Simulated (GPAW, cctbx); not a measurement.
## Reading charge transfer from structure factors

CdSe, F-43m (no. 216), a = 6.1886 Å, b = 6.1886 Å, c = 6.1886 Å, α = 90.00°, β = 90.00°, γ = 90.00°.

| atom | mult. | x | y | z |
| --- | --- | --- | --- | --- |
| Cd1 | 4 | 0 | 0 | 0 |
| Se1 | 4 | 1/4 | 3/4 | 3/4 |

The structure was built from the zinc-blende structure type, with a starting volume within about 10 % of a database entry's, and then relaxed; it need not be the stable form.

Absolute values of the static structure factors of the conventional cell from DFT (PBE, GPAW) against free spherical atoms, in electrons:

| hkl | d (Å) | free atoms | crystal |
| --- | --- | --- | --- |
| 111 | 3.573 | 207.39 | 207.53 |
| 020 | 3.094 | 50.26 | 49.54 |
| 022 | 2.188 | 252.01 | 251.84 |
| 131 | 1.866 | 170.34 | 170.11 |
| 222 | 1.786 | 41.36 | 41.82 |
| 040 | 1.547 | 218.16 | 218.10 |
| 133 | 1.420 | 149.94 | 150.23 |
| 042 | 1.384 | 35.18 | 35.48 |
| 242 | 1.263 | 196.19 | 196.38 |
| 333 | 1.191 | 135.94 | 136.03 |

**Question.** Which way does charge move, and which reflections show it best?

Project each element's phase sum on the total phase. At low angle |F| should rise if density moves to atoms that scatter in phase and fall if it moves to atoms that scatter against it.

| hkl | Cd in phase | Se in phase | change (e) | (%) |
| --- | --- | --- | --- | --- |
| 111 | +3.3 | +2.3 | +0.14 | +0.1 |
| 020 | +4.0 | -4.0 | -0.72 | -1.4 |
| 022 | +4.0 | +4.0 | -0.17 | -0.1 |
| 131 | +3.3 | +2.3 | -0.23 | -0.1 |
| 222 | +4.0 | -4.0 | +0.46 | +1.1 |
| 040 | +4.0 | +4.0 | -0.06 | 0.0 |
| 133 | +3.3 | +2.3 | +0.29 | +0.2 |
| 042 | +4.0 | -4.0 | +0.30 | +0.9 |

Low-angle reflections that set elements apart and change by more than 0.05 e: 020 and 222. The real-space density gives Voronoi charges Cd +0.32, Se -0.32 e. The signs that these charges predict hold for 020 and fail for 222, so the simple rule can't give the direction here. The reflections see the density near the nuclei and the atoms' change of size and shape; Voronoi cells count what crosses the midplanes.

Run times and hardware (CdSe), on shared hosts:

| program | run | level | atoms | k-mesh | cutoff | hardware | wall time |
| --- | --- | --- | --- | --- | --- | --- | --- |
| GPAW | relaxation | PBE | 2 | 4×4×4 | 570 eV | 4 MPI ranks of Arm Neoverse N1 | 15 s |
| GPAW | SCF and density | PBE | 2 | 5×5×5 | 450 eV | 4 MPI ranks of Arm Neoverse N1 | 8.1 s |
| cctbx | structure factors | – | – | – | – | 1 thread of Arm Neoverse N1 | 0.46 s |

Each time is that of one step. Some steps read the files of earlier runs, which need not all be listed here.
